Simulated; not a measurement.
# Lattice dynamics of Sn2Ge (model cell, started as antifluorite)

Aim: the vibrations of Sn2Ge (model cell, started as antifluorite), their spectra, and whether the structure is stable.

Method: DFT PBEsol, scalar-relativistic, plane waves, PAW.

The structure was built from a prototype and need not be the compound's stable phase.

## 1. Set-up

It takes space group Fm-3m (No. 225, cubic). Conventional cell: a = 6.873 Å, b = 6.873 Å, c = 6.873 Å, α = 90.00°, β = 90.00°, γ = 90.00°. Nearest to Ge lie 8 Sn at 2.98 Å. Nearest to Sn lie 4 Ge at 2.98 Å. Farther neighbours are not listed.

Coordinates:

```cif
data_structure
_symmetry_space_group_name_H-M 'Fm-3m'
_symmetry_Int_Tables_number 225
_cell_length_a 6.8728
_cell_length_b 6.8728
_cell_length_c 6.8728
_cell_angle_alpha 90.000
_cell_angle_beta 90.000
_cell_angle_gamma 90.000
_cell_volume 324.64
loop_
_atom_site_label
_atom_site_type_symbol
_atom_site_symmetry_multiplicity
_atom_site_Wyckoff_symbol
_atom_site_fract_x
_atom_site_fract_y
_atom_site_fract_z
_atom_site_occupancy
Ge1 Ge 4 a 0.00000 0.00000 0.00000 1
Sn1 Sn 8 c 0.25000 0.75000 0.75000 1
```

## 2. Relaxation

The cell and atoms are relaxed, since residual forces and stress would shift the frequencies.

The input, input.yaml:

```yaml
crystal:
  lattice:
    - [0.0, 3.43639, 3.43639]
    - [3.43639, 0.0, 3.43639]
    - [3.43639, 3.43639, 0.0]
  atoms:
    - { symbol: Ge, position: [0.0, 0.0, 0.0] }
    - { symbol: Sn, position: [0.25, 0.25, 0.25] }
    - { symbol: Sn, position: [0.75, 0.75, 0.75] }
kpoints:
  mp_grid: { grid: [10, 10, 10] }
hamiltonian:
  xc: pbesol
scf:
  occupations: { method: gaussian, width: 0.1 }
output:
  forces: true
  stress: true
  eigenvalues: true
relax:
  adjacent_minimum: "off"
  f_tol: 0.005
  max_steps: 80
  cell: { stress_tol: 0.05 }
```

Started as:

```sh
$ dft run input.yaml --threads 4 --pin off --max-ram 7168MiB --backend cpu --events-out ev --progress --plain --runs-dir out
```

Numbers of over 12 decimals in the logs are rounded to 6 here.

The program printed:

```text
Engine: dft, aarch64-unknown-linux-gnu
Pseudopotentials: kind: paw
Pseudopotential: Ge, paw, valence charge 14, recommended cutoff 420 eV (normal), Ge.paw
Pseudopotential: Sn, paw, valence charge 14, recommended cutoff 420 eV (normal), Sn.paw
Functional definition: PBEsol
  exchange = pbesol_x
  correlation = pbesol_c
Crystal: 3 atoms, lattice volume = 81.159 Å³
Basis set: ecut = 420 eV, 1591 PW (Γ), exchange–correlation on 72×72×72 points (8 copies of the dense FFT grid, shifted against one another)
Bands: 26, of which v1, the nominal top of the filled ones, is band 21 counted from 1 (20 counted from 0)
Symmetry: 48 space group operations
Space group: Fm-3m (ITA 225), of the structure as read, at distance tolerance 4.3e-5 Å
k-points: 47 of 1000
Non-local potential: Ge, projectors of the file, l = 0: 2, l = 1: 2, l = 2: 3, l = 3: 1
Non-local potential: Sn, projectors of the file, l = 0: 2, l = 1: 2, l = 2: 2, l = 3: 2
PAW form: soft (Blöchl's): semilocal exchange-correlation on the pseudo side does not see the compensation charge
PAW frozen core: Ge, regenerated for the run's functional, and the local potential with it (the file was generated under x = pbe(κ = 0.804, μ = 0.219515), c = pbe(β = 0.066725))
PAW frozen core: Sn, regenerated for the run's functional, and the local potential with it (the file was generated under x = pbe(κ = 0.804, μ = 0.219515), c = pbe(β = 0.066725))
PAW one-centre angular grid: Ge, 590 points (default); XC on 64 Gauss nodes
PAW one-centre angular grid: Sn, 590 points (default); XC on 64 Gauss nodes
Initial density: superposition of atomic densities (neutral atoms: chi_scale 0, normalization atom), corrected by the library's trained network
Initial wavefunctions: pseudopotential atomic-orbital guess
Functional: x = pbesol(κ = 0.804, μ = 0.123457), c = pbesol(β = 0.046)
SCF iter   1: F=—  HF=-16152.594907 eV  |F-HF|=—  |Δ(HF+E_count)|=         —  Δρ=2.33e-3  dr2=2.25e-3  ethr=1.77e-3  ⟨swp⟩=6.0  Hψ=5332  notcnv=0
preconditioner: auto → Kerker (q_TF=auto, 2.445 Å⁻¹)  [metal: Δε(μ)=0.055 eV  Ē_g=20.238 eV  σ=0.100 eV  W_gap=0.29  n_scr=14 (ndim 8)  ℏωp=26.7 eV  f_vac=0.029  D(μ)=0.94/eV (n_scr^D=0)]
SCF iter   2: F=—  HF=-16152.591966 eV  |F-HF|=—  |Δ(HF+E_count)|=   2.94e-3  Δρ=1.50e-3  dr2=9.51e-4  ethr=5.36e-6  ⟨swp⟩=2.6  Hψ=2325  notcnv=0
SCF iter   3: F=—  HF=-16152.591907 eV  |F-HF|=—  |Δ(HF+E_count)|=   5.89e-5  Δρ=7.52e-4  dr2=2.46e-4  ethr=2.26e-6  ⟨swp⟩=2.0  Hψ=2185  notcnv=0
SCF iter   4: F=—  HF=-16152.591704 eV  |F-HF|=—  |Δ(HF+E_count)|=   2.04e-4  Δρ=2.90e-4  dr2=3.86e-5  ethr=5.85e-7  ⟨swp⟩=2.0  Hψ=2027  notcnv=0
SCF iter   5: F=—  HF=-16152.591678 eV  |F-HF|=—  |Δ(HF+E_count)|=   2.59e-5  Δρ=6.87e-5  dr2=2.32e-6  ethr=9.19e-8  ⟨swp⟩=2.0  Hψ=1944  notcnv=0
SCF iter   6: F=—  HF=-16152.591676 eV  |F-HF|=—  |Δ(HF+E_count)|=   2.02e-6  Δρ=4.12e-5  dr2=8.82e-7  ethr=5.53e-9  ⟨swp⟩=2.0  Hψ=2174  notcnv=0
SCF iter   7: F=-16152.591675 eV  HF=-16152.591675 eV  |F-HF|=3.57e-8  |Δ(HF+E_count)|=   4.74e-7  Δρ=8.05e-6  dr2=4.80e-8  ethr=2.38e-10  ⟨swp⟩=5.9  Hψ=5554  notcnv=0
SCF 1 converged in 7 iterations: F = -16152.591675 eV  dr2 = 4.80e-8
  greatest PAW one-centre occupation: 0.998 electrons in one spin orbital (limit 2), on the Ge atom at site 0 (counted from 0), in its partial waves of l = 2
relax step   1: F+E_penalty+E_count = -16152.59167523 eV  Δ(F+E_penalty+E_count) = +0.000e0 eV  max|allowed force component| = 3.084e-17 eV/Å  Δτ_max = 0.0000 Å  P = -0.175 GPa  Ω = 81.159 Å³  (7 SCF iters, dr2 threshold 1.00e-7 eV, accepted)
Crystal: 3 atoms, lattice volume = 80.785 Å³
Initial density: handed on by an earlier stage of this run
Initial wavefunctions: those handed on with the density
iter 1 solved again at ethr=1.88e-8 eV; its pass at ethr=3.10e-3 eV (dr2=7.90e-6 eV) is discarded
SCF iter   1: F=—  HF=-16152.591889 eV  |F-HF|=—  |Δ(HF+E_count)|=         —  Δρ=8.27e-5  dr2=9.21e-6  ethr=1.88e-8  ⟨swp⟩=3.1  Hψ=6621  notcnv=0
preconditioner: auto → Kerker (q_TF=auto, 2.446 Å⁻¹)  [metal: Δε(μ)=0.056 eV  Ē_g=20.287 eV  σ=0.100 eV  W_gap=0.29  n_scr=14 (ndim 8)  ℏωp=26.8 eV  f_vac=0.031  D(μ)=1.00/eV (n_scr^D=0)]
SCF iter   2: F=—  HF=-16152.591886 eV  |F-HF|=—  |Δ(HF+E_count)|=   2.47e-6  Δρ=5.56e-5  dr2=4.47e-6  ethr=1.88e-8  ⟨swp⟩=1.0  Hψ=1222  notcnv=0
SCF iter   3: F=—  HF=-16152.591886 eV  |F-HF|=—  |Δ(HF+E_count)|=   8.15e-7  Δρ=1.39e-5  dr2=4.26e-7  ethr=1.06e-8  ⟨swp⟩=2.0  Hψ=1325  notcnv=0
SCF iter   4: F=—  HF=-16152.591886 eV  |F-HF|=—  |Δ(HF+E_count)|=   1.34e-8  Δρ=7.20e-6  dr2=1.01e-7  ethr=1.01e-9  ⟨swp⟩=2.2  Hψ=1962  notcnv=0
SCF iter   5: F=-16152.591886 eV  HF=-16152.591886 eV  |F-HF|=1.25e-8  |Δ(HF+E_count)|=   1.74e-8  Δρ=3.58e-6  dr2=8.11e-9  ethr=1.83e-10  ⟨swp⟩=4.4  Hψ=3742  notcnv=0
SCF 2 converged in 5 iterations: F = -16152.591886 eV  dr2 = 8.11e-9
relax step   2: F+E_penalty+E_count = -16152.59188566 eV  Δ(F+E_penalty+E_count) = -2.104e-4 eV  max|allowed force component| = 1.789e-16 eV/Å  Δτ_max = 0.0000 Å  P = +0.057 GPa  Ω = 80.785 Å³  energy of the carried Pulay correction = +7.161e-5 eV  (5 SCF iters, dr2 threshold 7.68e-8 eV, accepted)
Crystal: 3 atoms, lattice volume = 80.877 Å³
iter 1 solved again at ethr=1.17e-9 eV; its pass at ethr=3.10e-3 eV (dr2=4.93e-7 eV) is discarded
SCF iter   1: F=—  HF=-16152.591886 eV  |F-HF|=—  |Δ(HF+E_count)|=         —  Δρ=2.07e-5  dr2=5.58e-7  ethr=1.17e-9  ⟨swp⟩=3.0  Hψ=6597  notcnv=0
preconditioner: auto → Kerker (q_TF=auto, 2.446 Å⁻¹)  [metal: Δε(μ)=0.056 eV  Ē_g=20.285 eV  σ=0.100 eV  W_gap=0.29  n_scr=14 (ndim 8)  ℏωp=26.8 eV  f_vac=0.031  D(μ)=0.99/eV (n_scr^D=0)]
SCF iter   2: F=—  HF=-16152.591884 eV  |F-HF|=—  |Δ(HF+E_count)|=   1.61e-6  Δρ=1.39e-5  dr2=2.62e-7  ethr=1.17e-9  ⟨swp⟩=1.0  Hψ=1222  notcnv=0
SCF iter   3: F=—  HF=-16152.591884 eV  |F-HF|=—  |Δ(HF+E_count)|=   4.00e-8  Δρ=4.47e-6  dr2=3.12e-8  ethr=6.24e-10  ⟨swp⟩=2.9  Hψ=2220  notcnv=0
SCF iter   4: F=—  HF=-16152.591884 eV  |F-HF|=—  |Δ(HF+E_count)|=   9.23e-9  Δρ=2.13e-6  dr2=9.19e-9  ethr=1.95e-11  ⟨swp⟩=4.7  Hψ=4451  notcnv=0
SCF iter   5: F=-16152.591884 eV  HF=-16152.591884 eV  |F-HF|=5.46e-11  |Δ(HF+E_count)|=  4.22e-10  Δρ=9.70e-7  dr2=1.91e-9  ethr=1.95e-11  ⟨swp⟩=4.0  Hψ=3655  notcnv=0
SCF 3 converged in 5 iterations: F = -16152.591884 eV  dr2 = 1.91e-9
relax step   3: F+E_penalty+E_count = -16152.59188433 eV  Δ(F+E_penalty+E_count) = +1.328e-6 eV  max|allowed force component| = 1.850e-16 eV/Å  Δτ_max = 0.0000 Å  P = -0.000 GPa  Ω = 80.877 Å³  energy of the carried Pulay correction = +5.403e-5 eV  (5 SCF iters, dr2 threshold 8.17e-9 eV, accepted)
Initial wavefunctions: pseudopotential atomic-orbital guess (no wavefunctions were taken with the density)
iter 1 solved again at ethr=3.18e-7 eV; its pass at ethr=3.10e-3 eV (dr2=1.33e-4 eV) is discarded
SCF iter   1: F=—  HF=-16152.591829 eV  |F-HF|=—  |Δ(HF+E_count)|=         —  Δρ=3.21e-6  dr2=4.10e-9  ethr=3.18e-7  ⟨swp⟩=2.6  Hψ=7996  notcnv=0
eigensolver tolerance schedule: the retry pair's looser diagonalisation over-reported the residual by 32517.91 of it (diagonalisation noise at an unbounded share of the residual, at the tolerance the schedule requests for it); recorded, not acted on — ethr = c·dr2/N_el stays at c = 1.0e-1
SCF iter   2: F=—  HF=-16152.591829 eV  |F-HF|=—  |Δ(HF+E_count)|=   2.70e-7  Δρ=2.21e-6  dr2=2.54e-9  ethr=9.77e-12  ⟨swp⟩=3.9  Hψ=3108  notcnv=0
SCF iter   3: F=—  HF=-16152.591829 eV  |F-HF|=—  |Δ(HF+E_count)|=  2.73e-11  Δρ=1.02e-6  dr2=1.17e-9  ethr=6.05e-12  ⟨swp⟩=3.0  Hψ=2217  notcnv=0
SCF iter   4: F=—  HF=-16152.591829 eV  |F-HF|=—  |Δ(HF+E_count)|=  4.18e-11  Δρ=4.78e-7  dr2=3.71e-10  ethr=2.78e-12  ⟨swp⟩=2.0  Hψ=2165  notcnv=0
SCF iter   5: F=—  HF=-16152.591829 eV  |F-HF|=—  |Δ(HF+E_count)|=  7.46e-11  Δρ=2.21e-7  dr2=9.33e-11  ethr=1.00e-12  ⟨swp⟩=2.0  Hψ=2217  notcnv=0
SCF iter   6: F=-16152.591829 eV  HF=-16152.591829 eV  |F-HF|=3.64e-12  |Δ(HF+E_count)|=  7.28e-12  Δρ=9.80e-8  dr2=1.47e-11  ethr=1.00e-12  ⟨swp⟩=4.9  Hψ=5594  notcnv=0
SCF 4 converged in 6 iterations: F = -16152.591829 eV  dr2 = 1.47e-11
relax step   4: F+E_penalty+E_count = -16152.59182918 eV  Δ(F+E_penalty+E_count) = +5.515e-5 eV  max|allowed force component| = 1.696e-16 eV/Å  Δτ_max = 0.0000 Å  P = -0.000 GPa  Ω = 80.877 Å³  stress off target by 1.76e-4 GPa  SCF on the basis re-selected at this cell (its energy is not comparable with the rows above)  (6 SCF iters)
basis re-selected at this cell: Δ(F+E_penalty+E_count) = +5.515e-5 eV, ΔP = +0.000 GPa vs the last step (what re-selecting the basis moved, of the pressure what is left beyond the Pulay correction that the steps carried, after the strain that the cell walked since its last selection, with what the two solves' SCF thresholds leave and, on support functions, any second-order correction that the steps lacked; it is no m [...]
SCF converged after 6 iterations
Free energy (F): -16152.591829 eV
Harris-Foulkes:  -16152.591829 eV  (|F-HF|=3.64e-12)
Internal energy: -16152.586887 eV  (E = F + TS)
E sigma→0 (E₀):  -16152.589358 eV
Entropy (-TS):   -0.004942 eV (-1.647 meV/atom)
Fermi energy:    9.276581 eV
--- Per-component energies (eV) ---
  E_band       = -337.737472
  E_kinetic    = 483.632557
  E_local      = -4335.830871  (includes V_loc(G=0)·N_el)
  E_nonlocal   = 355.121939
  E_hartree    = 2214.574004
  E_xc         = -834.384576
  E_vxc        = -259.251898  (∫ρ·V_xc dr)
  E_paw        = -10102.301187  (= ΣΔE_a)
  E_vpaw       = -1010.557487  (= ΣTr[D̂ρ^β])
  E_aug_tail   = 0.000224  (compensation charges beyond the density's cutoff)
  E_ewald      = -3934.886593
  E_core_change = 1.487616  (= ΣΔE_core)
  E_smearing   = -0.004942  (= −TS)
  E_closure    = -0.000000  (closes the sum)
  Σ components = -16152.591829   (vs F -16152.591829, Δ=0.00e0)
--- Forces (eV/Å), atoms counted from 1 ---
  atom   1  Ge     0.00000000    -0.00000000    -0.00000000
  atom   2  Sn     0.00000000    -0.00000000    -0.00000000
  atom   3  Sn    -0.00000000     0.00000000     0.00000000
  max |Σ_I F_I| component: 5.55e-17 eV/Å
--- Stress (GPa, compression-positive) ---
       -0.000176      -0.000000      -0.000000
       -0.000000      -0.000176      -0.000000
       -0.000000       0.000000      -0.000176
  P = ⅓ Tr σ = -0.0002 GPa (-0.002 kbar)
--- Band table (eV; the first three rows and the last of 47) ---
  k-point 0: bands = [... 17 lower, 5.9154, 8.3664, 8.3664, 8.3664, 8.4270, 8.4270, 8.4270, 13.0365, ... 1 higher]
  k-point 1: bands = [... 17 lower, 5.5782, 7.9073, 7.9073, 7.9935, 8.9142, 8.9142, 9.7839, 12.7521, ... 1 higher]
  k-point 2: bands = [... 17 lower, 5.1683, 7.5185, 7.5185, 8.4939, 9.2923, 9.2923, 11.1502, 12.5410, ... 1 higher]
  k-point 46: bands = [... 17 lower, 2.1101, 4.9347, 7.8236, 9.4861, 9.6875, 11.7946, 14.0326, 14.6058, ... 1 higher]
--- Relaxed structure (3 steps of the walk, 3 accepted, 1 SCFs on fresh bases) ---
  F+E_penalty+E_count = -16152.59182918 eV   max|allowed force component| = 1.696e-16 eV/Å   (the final SCF, on the basis selected at the relaxed cell)
  cell:  # Å, volume = 80.8770 Å³
    - [0, 3.432404, 3.432404]
    - [3.432404, 0, 3.432404]
    - [3.432404, 3.432404, 0]
  atoms:
    - { symbol: Ge, position: [0, 0, 0] }
    - { symbol: Sn, position: [0.25, 0.25, 0.25] }
    - { symbol: Sn, position: [0.750000, 0.750000, 0.750000] }
```

The job ended after 5.8 s (4 threads of Arm Neoverse V2, shared host; peak memory 0.45 GiB; 21 s of CPU time).

The steps of the relaxation:

| step | energy less that of the first step (eV) | largest force component (eV/Å) | pressure (GPa) | volume (Å³) |
| --- | --- | --- | --- | --- |
| 1 | 0.0000 | 0.0000 | -0.18 | 81.16 |
| 2 | -0.0002 | 0.0000 | 0.06 | 80.79 |
| 3 | -0.0002 | 0.0000 | 0.00 | 80.88 |
| 4* | -0.0002 | 0.0000 | 0.00 | 80.88 |

Relaxation steps marked * repeat the geometry before them on a plane-wave basis chosen anew for their cell, so energy and pressure can jump there.

Forces are held to the 48 operations that the run works with; a distortion that breaks them can't arise in this run.

```
conventional cell, symmetrised  before  after  change
                         a (Å)   6.873  6.865  -0.1 %
                         b (Å)   6.873  6.865  -0.1 %
                         c (Å)   6.873  6.865  -0.1 %
              volume (Å³/atom)   27.05  26.96  -0.3 %
```

The relaxed structure:

```xyz
3
Lattice="0.0000 3.4324 3.4324 3.4324 0.0000 3.4324 3.4324 3.4324 0.0000" Properties=species:S:1:pos:R:3 pbc="T T T"
Ge    0.0000    0.0000    0.0000
Sn    1.7162    1.7162    1.7162
Sn    5.1486    5.1486    5.1486
```

Numbers from this step:

```
pressure          : -1.76e-4 GPa
volume per atom   : 26.96 Å³
gap on the k-mesh : 0 eV
```

In this step the volume went from 27.05 to 26.96 Å³/atom.

## 3. Tight relaxation

Phonons need a cell at rest on their own settings, so the relaxation is repeated with tight tolerances on forces and stress, using the mesh and the filling of the phonon run that follows.

The input, input.yaml:

```yaml
crystal:
  lattice:
    - [0.0, 3.432403533, 3.432403533]
    - [3.432403533, 0.0, 3.432403533]
    - [3.432403533, 3.432403533, 0.0]
  atoms:
    - { symbol: Ge, position: [0.0, 0.0, 0.0] }
    - { symbol: Sn, position: [0.25, 0.25, 0.25] }
    - { symbol: Sn, position: [0.75, 0.75, 0.75] }
kpoints:
  mp_grid: { grid: [12, 12, 12] }
hamiltonian:
  xc: pbesol
scf:
  occupations: { method: methfessel_paxton, width: 0.2 }
output:
  forces: true
  stress: true
  eigenvalues: true
relax:
  adjacent_minimum: "off"
  f_tol: 0.001
  max_steps: 60
  cell: { stress_tol: 0.01 }
```

The program printed:

```text
[...]
Crystal: 3 atoms, lattice volume = 80.877 Å³
Basis set: ecut = 420 eV, 1591 PW (Γ), exchange–correlation on 72×72×72 points (8 copies of the dense FFT grid, shifted against one another)
Bands: 26, of which v1, the nominal top of the filled ones, is band 21 counted from 1 (20 counted from 0)
Symmetry: 48 space group operations
[...]
k-points: 72 of 1728
[...]
--- Relaxed structure (3 steps of the walk, 3 accepted, 1 SCFs on fresh bases) ---
[...]
cell:  # Å, volume = 80.4873 Å³
    - [0.0, 3.426882, 3.426882]
    - [3.426882, 0, 3.426882]
    - [3.426882, 3.426882, 0]
  atoms:
    - { symbol: Ge, position: [0, 0, 0] }
    - { symbol: Sn, position: [0.250000, 0.250000, 0.250000] }
    - { symbol: Sn, position: [0.750000, 0.750000, 0.750000] }
[key lines of the parts left out:]
SCF converged after 6 iterations
Free energy (F): -16152.587902 eV
Fermi energy:    9.449384 eV
P = ⅓ Tr σ = -0.0004 GPa (-0.004 kbar)
```

Run time: 8.6 s. Hardware: 4 threads; peak memory 0.48 GiB.

The steps of the relaxation:

```csv
step,energy less that of the first step (eV),largest force component (eV/Å),pressure (GPa),volume (Å³)
1,0.0000,0.0000,-0.23,80.88
2,-0.0004,0.0000,0.07,80.38
3,-0.0004,0.0000,0.00,80.49
4*,-0.0003,0.0000,0.00,80.49
```

Relaxation steps marked * repeat the geometry before them on a plane-wave basis chosen anew for their cell, so energy and pressure can jump there.

Forces are held to the 48 operations that the run works with; a distortion that breaks them can't arise in this run.

```csv
"conventional cell, symmetrised",before,after,change
a (Å),6.865,6.854,-0.2 %
b (Å),6.865,6.854,-0.2 %
c (Å),6.865,6.854,-0.2 %
volume (Å³/atom),26.96,26.83,-0.5 %
```

Final coordinates:

```xyz
3
Lattice="0.0000 3.4269 3.4269 3.4269 0.0000 3.4269 3.4269 3.4269 0.0000" Properties=species:S:1:pos:R:3 pbc="T T T"
Ge    0.0000    0.0000    0.0000
Sn    1.7134    1.7134    1.7134
Sn    5.1403    5.1403    5.1403
```

This step gave:

```yaml
pressure: -4.07e-4 GPa
volume_per_atom: 26.83 Å³
```

The forces vanish by symmetry and the pressure is 0.000 GPa, within the tolerances set. The cell now holds 26.83 Å³/atom.

[end of part 1 of 2]

[Logs are printed without paths, hosts, clocks, repeated set-up lines and the standing remarks that a program may print on its own settings, such as how far it seeks lower states.]

[Hosts, paths, dates, database ids (printed as entryN), source tags and the programs' standing remarks are cut or masked in the printed files.]
